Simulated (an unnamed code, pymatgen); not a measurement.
# Powder pattern of KCr2Se4

Space group P-6m2 (no. 187), a = 3.7956 Å, c = 12.9838 Å.

```
site  atom    x    y       z
  2g    Se    0    0  0.3849
  2i    Se  2/3  1/3  0.1851
  2h    Cr  1/3  2/3  0.2896
  1a     K    0    0       0
```

The structure is made up (other elements in a known structure type) and was relaxed with DFT (PBE) in that symmetry; it need not be stable.

Predict the lines for Ag Kα (mean) X-rays, λ = 0.560885 Å, 1° to 20° (lines of intensity 0.1 or more), with isotropic B of 0.52 Å² (Se), 0.66 Å² (Cr) and 0.73 Å² (K).

| 2θ (°) | d (Å) | I | hkl |
| --- | --- | --- | --- |
| 2.475 | 12.9838 | 15.8 | 001 |
| 4.952 | 6.4919 | 47.6 | 002 |
| 7.431 | 4.3279 | 2.9 | 003 |
| 9.788 | 3.2871 | 8.8 | 100 |
| 9.913 | 3.2459 | 1.8 | 004 |
| 10.098 | 3.1865 | 39.2 | 101 |
| 10.975 | 2.9326 | 55.0 | 102 |
| 12.300 | 2.6177 | 100.0 | 103 |
| 12.400 | 2.5968 | 12.3 | 005 |
| 13.948 | 2.3096 | 24.6 | 104 |
| 14.893 | 2.1640 | 1.4 | 006 |
| 15.822 | 2.0376 | 52.0 | 105 |
| 16.996 | 1.8978 | 64.8 | 110 |
| 17.178 | 1.8778 | 1.1 | 111 |
| 17.393 | 1.8548 | 0.1 | 007 |
| 17.713 | 1.8216 | 10.9 | 112 |
| 17.852 | 1.8075 | 9.9 | 106 |
| 18.571 | 1.7380 | 1.0 | 113 |
| 19.649 | 1.6435 | 1.4 | 200 |
| 19.712 | 1.6383 | 2.0 | 114 |
| 19.808 | 1.6305 | 6.2 | 201 |
| 19.995 | 1.6154 | 6.6 | 107 |

The strongest lines are 103 at 12.30°, 110 at 17.00° and 102 at 10.97°. These are simulated lines (pymatgen; kinematic powder X-ray diffraction, neutral independent atoms without anomalous dispersion, Lorentz-polarisation factor of an unpolarised beam without monochromator).

Intensity goes as |F|² × multiplicity × Lorentz-polarisation factor, with F = Σ f exp(−B s²) × Σ exp 2πi(hx + ky + lz) over the elements, s = sin θ/λ (f in electrons):

| hkl | s (Å⁻¹) | Se: f·T × phase sum | Cr: f·T × phase sum | K: f·T × phase sum | abs F | m | LP | I |
| --- | --- | --- | --- | --- | --- | --- | --- | --- |
| 103 | 0.191 | 26.84 × (2.07+1.63i) | 18.14 × (-0.68+1.18i) | 13.60 × (1.00) | 86.3 | 12 | 171.3 | 100.0 |
| 002 | 0.077 | 32.29 × (-1.12) | 22.46 × (-1.76) | 17.34 × (1.00) | 58.4 | 2 | 1068.6 | 47.6 |
| 100 | 0.152 | 28.73 × (1.00-1.73i) | 19.66 × (-1.00+1.73i) | 14.94 × (1.00) | 28.7 | 6 | 271.8 | 8.8 |

For 103, |F| is 55 % of what all atoms in phase would give; for 100 it is 17 %.

Run times and hardware (KCr2Se4), all on 4 threads of Arm Neoverse V2, shared host:

| program | run | level | atoms | k-mesh | cutoff | wall time |
| --- | --- | --- | --- | --- | --- | --- |
| pymatgen | X-ray powder pattern | – | – | – | – | 1.1 s |
| unnamed code | cell relaxation | PBE, spin-polarised | 7 | 8×8×2 | 420 eV | 2.9 min |

[Logs are printed without paths, hosts, clocks, repeated set-up lines and the standing remarks that a program may print on its own settings, such as how far it seeks lower states.]

[A formula made up here can match a known compound.]
